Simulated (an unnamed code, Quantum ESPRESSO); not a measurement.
# Cd(0001), 4 layers, one monolayer of Na on fcc sites: capacitance across a vacuum gap, part 2 of 6

Aim: potential against charge for Cd(0001), 4 layers, one monolayer of Na on fcc sites facing a metal electrode, and the capacitance that follows.

Quantum ESPRESSO 7.5; plane-wave DFT, PBE, GBRV ultrasoft pseudopotentials; geometry by the unnamed code with PAW datasets.

So far. Step 2 (Relaxation with the unnamed code): The relaxation lowers the energy by 17 meV an atom. Held were the atoms numbered 1 and 2; the forces quoted are those on the free ones.

**3. Ground state: charge -0.0231 e**

ESM with bc3 puts vacuum below and a metal electrode at the cell's upper end, z = c/2, which holds the counter charge and sets the zero of potential. tot_charge counts missing electrons, so a negative value adds electrons. The energies and forces that the log prints for charged cells are not used here.

Level of this step: plane-wave DFT, PBE, GBRV ultrasoft pseudopotentials (Quantum ESPRESSO 7.5).

q0.in reads:

```
&control
  prefix = 'q0'
  outdir = './out'
  pseudo_dir = './pseudo'
  calculation = 'scf'
  tprnfor = .true.
/
&system
  ibrav = 0
  nat = 5
  ntyp = 2
  ecutwfc = 40
  ecutrho = 200
  occupations = 'smearing'
  smearing = 'mv'
  degauss = 0.02
  assume_isolated = 'esm'
  esm_bc = 'bc3'
  tot_charge = -0.0231
/
&electrons
  conv_thr = 1e-08
  mixing_beta = 0.4
  electron_maxstep = 120
  mixing_mode = 'local-TF'
/
ATOMIC_SPECIES
  Cd  112.4140  cd_pbe_v1.uspp.F.UPF
  Na  22.9898  na_pbe_v1.5.uspp.F.UPF
CELL_PARAMETERS angstrom
  2.98000000001292 0.00000000000000 0.00000000000000
  1.49000000000646 2.58075570328881 0.00000000000000
  0.00000000000000 0.00000000000000 26.43042000000000
ATOMIC_POSITIONS crystal
  Cd  0.666666666667 0.666666666667 -0.193431168878
  Cd  -0.000000000000 -0.000000000000 -0.087108984078
  Cd  0.666666666667 0.666666666667 0.024482020525
  Cd  -0.000000000000 -0.000000000000 0.133933267981
  Na  0.333333333333 0.333333333333 0.247202542924
K_POINTS automatic
  12 12 1 0 0 0
```

Command:

```console
$ OMP_NUM_THREADS=1 mpirun -n 4 pw.x -nk 4 -in q0.in > q0.out
```

Log:

```text
Program PWSCF v.7.5 starts
[citation notice left out]

     Parallel version (MPI & OpenMP), running on       4 processor cores
     Number of MPI processes:                 4
     Threads/MPI process:                     1

     MPI processes distributed on     1 nodes
[...]
Current dimensions of program PWSCF are:
     Max number of different atomic species (ntypx) = 10
     Max number of k-points (npk) =  40000
     Max angular momentum in pseudopotentials (lmaxx) =  4
     Message from routine setup:
     using ibrav=0 with symmetry is DISCOURAGED, use correct ibrav instead

     K-points division:     npool     =       4
     Subspace diagonalization in iterative solution of the eigenvalue problem:
     a serial algorithm will be used

     G-vector sticks info
     --------------------
     sticks:   dense  smooth     PW     G-vecs:    dense   smooth      PW
     Sum         433     349    121                65541    46893    8575

     Using Slab Decomposition

     bravais-lattice index     =            0
     lattice parameter (alat)  =       5.6314  a.u.
     unit-cell volume          =    1371.7148 (a.u.)^3
     number of atoms/cell      =            5
     number of atomic types    =            2
     number of electrons       =        57.02
     number of Kohn-Sham states=           34
     kinetic-energy cutoff     =      40.0000  Ry
     charge density cutoff     =     200.0000  Ry
     scf convergence threshold =      1.0E-08
     mixing beta               =       0.4000
     number of iterations used =            8  local-TF  mixing
     Exchange-correlation=  SLA  PW   PBX  PBC
                           (   1   4   3   4   0   0   0)

     Effective Screening Medium Method
     =================================
     Boundary Conditions: Vacuum-Slab-Metal
     total charge in unit cell        =  -0.0231
     grid points for fit at edges     =        4

     celldm(1)=   5.631384  celldm(2)=   0.000000  celldm(3)=   0.000000
     celldm(4)=   0.000000  celldm(5)=   0.000000  celldm(6)=   0.000000

     crystal axes: (cart. coord. in units of alat)
               a(1) = (   1.000000   0.000000   0.000000 )
               a(2) = (   0.500000   0.866025   0.000000 )
               a(3) = (   0.000000   0.000000   8.869268 )

     reciprocal axes: (cart. coord. in units 2 pi/alat)
               b(1) = (  1.000000 -0.577350  0.000000 )
               b(2) = (  0.000000  1.154701  0.000000 )
               b(3) = (  0.000000  0.000000  0.112749 )

     PseudoPot. # 1 for Cd read from file:
     ./pseudo/cd_pbe_v1.uspp.F.UPF
     Pseudo is Ultrasoft + core correction, Zval = 12.0
     Generated by new atomic code, or converted to UPF format
     Using radial grid of  889 points,  6 beta functions with:
                l(1) =   0
                l(2) =   0
                l(3) =   1
                l(4) =   1
                l(5) =   2
                l(6) =   2
     Q(r) pseudized with  6 coefficients,  rinner =    1.000   1.000   1.000
                                                       1.000   1.000

     PseudoPot. # 2 for Na read from file:
     ./pseudo/na_pbe_v1.5.uspp.F.UPF
     Pseudo is Ultrasoft, Zval =  9.0
     Generated by new atomic code, or converted to UPF format
     Using radial grid of  819 points,  5 beta functions with:
                l(1) =   0
                l(2) =   0
                l(3) =   1
                l(4) =   1
                l(5) =   2
     Q(r) pseudized with  8 coefficients,  rinner =    1.250   1.250   1.250
                                                       1.250   1.250

     atomic species   valence    mass     pseudopotential
     Cd               12.00   112.41400     Cd( 1.00)
     Na                9.00    22.98980     Na( 1.00)

      6 Sym. Ops. (no inversion) found

   Cartesian axes

     site n.     atom                  positions (alat units)
         1        Cd     tau(   1) = (   1.0000000   0.5773503  -1.7155930  )
         2        Cd     tau(   2) = (  -0.0000000  -0.0000000  -0.7725930  )
         3        Cd     tau(   3) = (   1.0000000   0.5773503   0.2171376  )
         4        Cd     tau(   4) = (   0.0000000   0.0000000   1.1878901  )
         5        Na     tau(   5) = (   0.5000000   0.2886751   2.1925057  )

     number of k points=    19  Marzari-Vanderbilt smearing, width (Ry)=  0.0200
                       cart. coord. in units 2pi/alat
        k(    1) = (   0.0000000   0.0000000   0.0000000), wk =   0.0138889
        k(    2) = (   0.0000000   0.0962250   0.0000000), wk =   0.0833333
        k(    3) = (   0.0000000   0.1924501   0.0000000), wk =   0.0833333
        k(    4) = (   0.0000000   0.2886751   0.0000000), wk =   0.0833333
        k(    5) = (   0.0000000   0.3849002   0.0000000), wk =   0.0833333
        k(    6) = (   0.0000000   0.4811252   0.0000000), wk =   0.0833333
        k(    7) = (   0.0000000  -0.5773503   0.0000000), wk =   0.0416667
        k(    8) = (   0.0833333   0.1443376   0.0000000), wk =   0.0833333
        k(    9) = (   0.0833333   0.2405626   0.0000000), wk =   0.1666667
        k(   10) = (   0.0833333   0.3367877   0.0000000), wk =   0.1666667
[...]
k(   19) = (   0.3333333  -0.5773503   0.0000000), wk =   0.0277778

     Dense  grid:    65541 G-vectors     FFT dimensions: (  25,  25, 225)

     Smooth grid:    46893 G-vectors     FFT dimensions: (  24,  24, 216)

     Check: negative core charge=   -0.000001

     Initial potential from superposition of free atoms

     starting charge      54.9935, renormalised to      57.0231

     negative rho (up, down):  9.101E-02 0.000E+00
     Starting wfcs are   41 randomized atomic wfcs

     Self-consistent Calculation

     iteration #  1     ecut=    40.00 Ry     beta= 0.40
     Davidson diagonalization with overlap
     c_bands:  1 eigenvalues not converged
     c_bands:  2 eigenvalues not converged
     c_bands:  1 eigenvalues not converged
     ethr =  1.00E-02,  avg # of iterations = 26.7

     negative rho (up, down):  2.065E-01 0.000E+00

     total energy              =    -504.03810776 Ry
     estimated scf accuracy    <    1210.39585552 Ry

     iteration #  2     ecut=    40.00 Ry     beta= 0.40
[...]
c_bands:  3 eigenvalues not converged
[...]
negative rho (up, down):  1.098E-01 0.000E+00

[...]
total energy              =    -554.53435282 Ry
     estimated scf accuracy    <       1.32966752 Ry

     iteration #  9     ecut=    40.00 Ry     beta= 0.40
[...]
c_bands:  2 eigenvalues not converged
     c_bands:  3 eigenvalues not converged
[...]
negative rho (up, down):  8.824E-02 0.000E+00

[...]
total energy              =    -554.77185872 Ry
     estimated scf accuracy    <      11.49911573 Ry

     iteration # 10     ecut=    40.00 Ry     beta= 0.40
[...]
negative rho (up, down):  9.137E-02 0.000E+00

[...]
total energy              =    -555.74508130 Ry
     estimated scf accuracy    <       4.35049922 Ry

     iteration # 11     ecut=    40.00 Ry     beta= 0.40
[...]
negative rho (up, down):  9.056E-02 0.000E+00

[...]
total energy              =    -556.62542743 Ry
     estimated scf accuracy    <      19.35339510 Ry

     iteration # 12     ecut=    40.00 Ry     beta= 0.40
[...]
negative rho (up, down):  8.929E-02 0.000E+00

[...]
total energy              =    -555.73997792 Ry
     estimated scf accuracy    <      24.75841958 Ry

[... 25 further iterations ...]
     iteration # 38     ecut=    40.00 Ry     beta= 0.40
[...]
negative rho (up, down):  8.926E-02 0.000E+00

[...]
total energy              =    -554.21337575 Ry
     estimated scf accuracy    <       0.00000129 Ry

     iteration # 39     ecut=    40.00 Ry     beta= 0.40
[...]
c_bands:  1 eigenvalues not converged
[...]
negative rho (up, down):  8.926E-02 0.000E+00

[...]
total energy              =    -554.21323621 Ry
     estimated scf accuracy    <       0.00000065 Ry

     iteration # 40     ecut=    40.00 Ry     beta= 0.40
[...]
negative rho (up, down):  8.926E-02 0.000E+00

[...]
total energy              =    -554.21318259 Ry
     estimated scf accuracy    <       0.00000029 Ry

     iteration # 41     ecut=    40.00 Ry     beta= 0.40
[...]
negative rho (up, down):  8.926E-02 0.000E+00

[...]
total energy              =    -554.21327867 Ry
     estimated scf accuracy    <       0.00000021 Ry

     iteration # 42     ecut=    40.00 Ry     beta= 0.40
[...]
negative rho (up, down):  8.926E-02 0.000E+00

[...]
total energy              =    -554.21292827 Ry
     estimated scf accuracy    <       0.00000019 Ry

     iteration # 43     ecut=    40.00 Ry     beta= 0.40
[...]
negative rho (up, down):  8.927E-02 0.000E+00

[...]
total energy              =    -554.21241023 Ry
     estimated scf accuracy    <       0.00000006 Ry

     iteration # 44     ecut=    40.00 Ry     beta= 0.40
[...]
negative rho (up, down):  8.927E-02 0.000E+00

[...]
total energy              =    -554.21249404 Ry
     estimated scf accuracy    <       0.00000010 Ry

     iteration # 45     ecut=    40.00 Ry     beta= 0.40
[...]
negative rho (up, down):  8.927E-02 0.000E+00

[...]
total energy              =    -554.21279082 Ry
     estimated scf accuracy    <       0.00000005 Ry

     iteration # 46     ecut=    40.00 Ry     beta= 0.40
[...]
negative rho (up, down):  8.927E-02 0.000E+00

[...]
total energy              =    -554.21241595 Ry
     estimated scf accuracy    <       0.00000009 Ry

     iteration # 47     ecut=    40.00 Ry     beta= 0.40
[...]
negative rho (up, down):  8.927E-02 0.000E+00

[...]
End of self-consistent calculation

          k = 0.0000 0.0000 0.0000 (  5921 PWs)   bands (ev):

   -54.2881 -26.1882 -26.1232 -26.1232 -10.8154 -10.7126 -10.6438 -10.5184
   -10.2598 -10.2598 -10.1927 -10.1927 -10.1034 -10.1034 -10.0246 -10.0246
    -9.6580  -9.6580  -9.5557  -9.5557  -9.4861  -9.4861  -9.3944  -9.3694
    -9.3694  -8.7135  -7.3783  -5.7662  -3.9790  -2.7520  -1.0674   0.4071
     1.2276   2.3814

          k = 0.0000 0.0962 0.0000 (  5879 PWs)   bands (ev):

   -54.2864 -26.1856 -26.1392 -26.1267 -10.7444 -10.6421 -10.5744 -10.4499
   -10.2854 -10.2183 -10.1975 -10.1309 -10.1296 -10.0502 -10.0414  -9.9632
    -9.7276  -9.6732  -9.6408  -9.5697  -9.5677  -9.4953  -9.4727  -9.3738
    -9.2145  -8.5304  -7.2087  -5.6124  -3.7887  -2.5547  -0.8954   0.5694
     1.3817   2.5418

          k = 0.0000 0.1925 0.0000 (  5890 PWs)   bands (ev):

   -54.2818 -26.1826 -26.1784 -26.1361 -10.6277 -10.5291 -10.4624 -10.3413
   -10.3103 -10.2364 -10.1638 -10.0626 -10.0239  -9.9594  -9.8941  -9.8695
    -9.8062  -9.7942  -9.7455  -9.7119  -9.6340  -9.5989  -9.5179  -9.3869
    -8.7164  -8.0193  -6.7145  -5.1574  -3.2447  -1.9726  -0.3875   1.0535
     1.8414   3.0217

          k = 0.0000 0.2887 0.0000 (  5876 PWs)   bands (ev):

   -54.2756 -26.2413 -26.1687 -26.1490 -10.6867 -10.5904 -10.5194 -10.4005
   -10.2341 -10.2281 -10.1001 -10.0816  -9.9542  -9.9098  -9.7977  -9.7758
    -9.7617  -9.7271  -9.7172  -9.6478  -9.6308  -9.5532  -9.5147  -9.4046
    -7.8086  -7.1470  -5.8855  -4.3890  -2.3953  -1.0416   0.4328   1.8481
     2.5976   3.7959

          k = 0.0000 0.3849 0.0000 (  5848 PWs)   bands (ev):

   -54.2694 -26.2992 -26.1619 -26.1589 -10.8171 -10.7239 -10.6522 -10.5378
   -10.3918 -10.3326 -10.2287 -10.0641  -9.8961  -9.8290  -9.7724  -9.7118
    -9.6347  -9.6023  -9.5703  -9.5056  -9.4509  -9.4276  -9.3398  -9.2711
    -6.4855  -5.8729  -4.6851  -3.2684  -1.2794   0.1739   1.5108   2.4460
     2.7925   3.1377

          k = 0.0000 0.4811 0.0000 (  5862 PWs)   bands (ev):

   -54.2648 -26.3412 -26.1712 -26.1518 -10.9201 -10.8288 -10.7569 -10.6445
   -10.5208 -10.4493 -10.3307 -10.1415  -9.8658  -9.7956  -9.7428  -9.6376
    -9.6194  -9.5015  -9.4546  -9.4152  -9.3076  -9.2390  -9.1457  -9.0731
    -4.7883  -4.2237  -3.1370  -1.8624  -0.2179   0.1295   0.4677   1.2704
     1.7114   2.5400

[...]
the Fermi energy is    -0.9520 ev

!    total energy              =    -554.21254763 Ry
     estimated scf accuracy    <          7.3E-09 Ry
     smearing contrib. (-TS)   =      -0.00003134 Ry
     internal energy E=F+TS    =    -554.21251629 Ry

     The total energy is F=E-TS. E is the sum of the following terms:
     one-electron contribution =  -59423.42933266 Ry
     hartree contribution      =   29737.96707020 Ry
     xc contribution           =    -171.81581470 Ry
     ewald contribution        =   29303.06556087 Ry

     convergence has been achieved in  47 iterations

     negative rho (up, down):  8.927E-02 0.000E+00

     Forces acting on atoms (cartesian axes, Ry/au):

     atom    1 type  1   force =     0.00000000    0.00000000   -0.00585560
     atom    2 type  1   force =     0.00000000    0.00000000    0.00512981
     atom    3 type  1   force =     0.00000000    0.00000000    0.00042107
     atom    4 type  1   force =     0.00000000    0.00000000    0.00012693
     atom    5 type  2   force =     0.00000000    0.00000000    0.00041633

     Total force =     0.007808     Total SCF correction =     0.000660

[...]
=------------------------------------------------------------------------------=
   JOB DONE.
=------------------------------------------------------------------------------=
[...]
```

Hardware: 4 MPI ranks of Arm Neoverse N1, shared host.

Numbers from this step:

```
Fermi energy                                                   : -0.952 eV
vacuum line at the lower end of the cell, over the Fermi level : 3.817 eV
slope of the potential above                                   : -0.5420 eV/Å
vacuum line at the upper end of the cell, over the Fermi level : 0.9525 eV
```

The potential energy, planar mean oscillates, so the rows of the table below give means over windows of 1 Å about each position, cut where the curve ends. Its maxima inside the range that stand out by 2 % of the span (Å: eV): -3.8: 1.14, -0.8: 1.62, 2.1: 1.41, 5.0: 1.50, 6.6: 36.6, 9.1: 2.86. Its minima: -5.0: -13.9, -2.4: -14.0, 0.6: -14.1, 3.5: -14.2, 5.8: -1.01, 7.3: -1.06.

Electrostatic potential energy of an electron; zero at the Fermi level. Table of potential energy, planar mean by z; means over each step:

z (Å), potential energy, planar mean (eV) and a bar from the least value:
```
      -13        3.8 #################
      -12        3.8 #################
      -11        3.8 #################
      -10        3.8 #################
       -9        3.8 #################
       -8        3.8 #################
       -7        3.3 #################
       -6       -2.9 ##########
       -5      -11.9 
       -4       -1.1 ############
       -3       -5.7 #######
       -2      -10.7 #
       -1        0.4 #############
        0       -6.5 ######
        1      -10.3 ##
        2        0.4 #############
        3       -8.1 ####
        4       -9.1 ###
        5        0.9 ##############
        6       13.2 ###########################
        7       15.6 ##############################
        8        1.6 ###############
        9        2.8 ################
       10        2.6 ################
       11        2.1 ###############
       12        1.6 ###############
       13        1.2 ##############
```

The run needed 47 iterations to bring the estimated error under 1e-08 Ry.

Inside the slab this potential holds the local part of the pseudopotentials, which can be repulsive at the nuclei; only its value in the vacuum has a meaning of its own.

Gauss's law asks for a slope of 180.95 q/A = -0.544 eV/Å in the gap; the run gives -0.542.

**4. SCF with pw.x: charge -0.0115 e**

The charge is stepped; where the run before has converged, its density is the start.

q1.in is the input of step 3 with these lines changed:

```diff
@@ -1,3 +1,3 @@
 &control
-  prefix = 'q0'
+  prefix = 'q1'
   outdir = './out'
@@ -18,3 +18,3 @@
   esm_bc = 'bc3'
-  tot_charge = -0.0231
+  tot_charge = -0.0115
 /
@@ -25,2 +25,3 @@
   mixing_mode = 'local-TF'
+  startingpot = 'file'
 /
```

Command:

```console
$ cp -r out/q0.save out/q1.save
$ OMP_NUM_THREADS=1 mpirun -n 4 pw.x -nk 4 -in q1.in > q1.out
```

Log:

```text
[banner, memory and clock lines left out]
Program PWSCF v.7.5 starts
[...]
Message from routine setup:
[...]
number of electrons       =        57.01
     number of Kohn-Sham states=           34
     kinetic-energy cutoff     =      40.0000  Ry
     charge density cutoff     =     200.0000  Ry
[...]
number of k points=    19  Marzari-Vanderbilt smearing, width (Ry)=  0.0200
[...]
Dense  grid:    65541 G-vectors     FFT dimensions: (  25,  25, 225)
[...]
The initial density is read from file :
[...]
negative rho (up, down):  8.925E-02 0.000E+00
     Starting wfcs are   41 randomized atomic wfcs
[...]
negative rho (up, down):  8.972E-02 0.000E+00
[...]
estimated scf accuracy    <       0.64700202 Ry
[...]
negative rho (up, down):  9.024E-02 0.000E+00
[...]
estimated scf accuracy    <       0.27222381 Ry
[...]
negative rho (up, down):  8.930E-02 0.000E+00
[...]
estimated scf accuracy    <       0.00255130 Ry
[...]
negative rho (up, down):  8.882E-02 0.000E+00
[...]
estimated scf accuracy    <       0.01057559 Ry
[...]
negative rho (up, down):  8.878E-02 0.000E+00
[...]
estimated scf accuracy    <       0.00498371 Ry
[...]
negative rho (up, down):  8.909E-02 0.000E+00
[...]
estimated scf accuracy    <       0.00818474 Ry
[...]
negative rho (up, down):  8.902E-02 0.000E+00
[...]
estimated scf accuracy    <       0.00037860 Ry
[...]
negative rho (up, down):  8.903E-02 0.000E+00
[...]
estimated scf accuracy    <       0.00022696 Ry
[...]
negative rho (up, down):  8.917E-02 0.000E+00
[...]
estimated scf accuracy    <       0.00011388 Ry
[...]
negative rho (up, down):  8.925E-02 0.000E+00
[...]
estimated scf accuracy    <       0.00003428 Ry
[...]
negative rho (up, down):  8.924E-02 0.000E+00
[...]
estimated scf accuracy    <       0.00002299 Ry
[...]
negative rho (up, down):  8.926E-02 0.000E+00
[...]
estimated scf accuracy    <       0.00001312 Ry
[...]
negative rho (up, down):  8.923E-02 0.000E+00
[...]
estimated scf accuracy    <       0.00000330 Ry
[...]
negative rho (up, down):  8.925E-02 0.000E+00
[...]
estimated scf accuracy    <       0.00000107 Ry
[...]
negative rho (up, down):  8.926E-02 0.000E+00
[...]
estimated scf accuracy    <       0.00000070 Ry
[...]
negative rho (up, down):  8.927E-02 0.000E+00
[...]
estimated scf accuracy    <       0.00000014 Ry
[...]
negative rho (up, down):  8.927E-02 0.000E+00
[...]
estimated scf accuracy    <       0.00000002 Ry
[...]
negative rho (up, down):  8.928E-02 0.000E+00
[...]
estimated scf accuracy    <       0.00000001 Ry
[...]
negative rho (up, down):  8.928E-02 0.000E+00
[...]
estimated scf accuracy    <       0.00000001 Ry
[...]
negative rho (up, down):  8.928E-02 0.000E+00
[...]
the Fermi energy is    -2.0838 ev
!    total energy              =    -554.20922039 Ry
     estimated scf accuracy    <          8.6E-10 Ry
     smearing contrib. (-TS)   =       0.00001176 Ry
     internal energy E=F+TS    =    -554.20923215 Ry
[...]
one-electron contribution =  -59418.67401332 Ry
     hartree contribution      =   29733.21211560 Ry
     xc contribution           =    -171.81289530 Ry
     ewald contribution        =   29303.06556087 Ry
     convergence has been achieved in  20 iterations
     negative rho (up, down):  8.928E-02 0.000E+00
[...]
Total force =     0.007594     Total SCF correction =     0.000124
[...]
```

This step gave:

- Fermi energy: -2.084 eV
- vacuum line at the lower end of the cell, over the Fermi level: 3.811 eV
- slope of the potential above: -0.2701 eV/Å
- vacuum line at the upper end of the cell, over the Fermi level: 2.084 eV

The electrode's potential over the Fermi level goes from 0.953 to 2.084 eV, the far face's from 3.817 to 3.811 eV.

(Part 2 of 6 ends here.)

[Logs are printed without paths, hosts, clocks, repeated set-up lines and the standing remarks that a program may print on its own settings, such as how far it seeks lower states.]

[Hosts, paths, dates, database ids (printed as entryN), source tags and the programs' standing remarks are cut or masked in the printed files.]

[Maps of the electrostatic potential energy from the unnamed code leave out the sawtooth potential of an applied field or a dipole correction, so their vacuum need not be flat; planar profiles and work functions include it.]
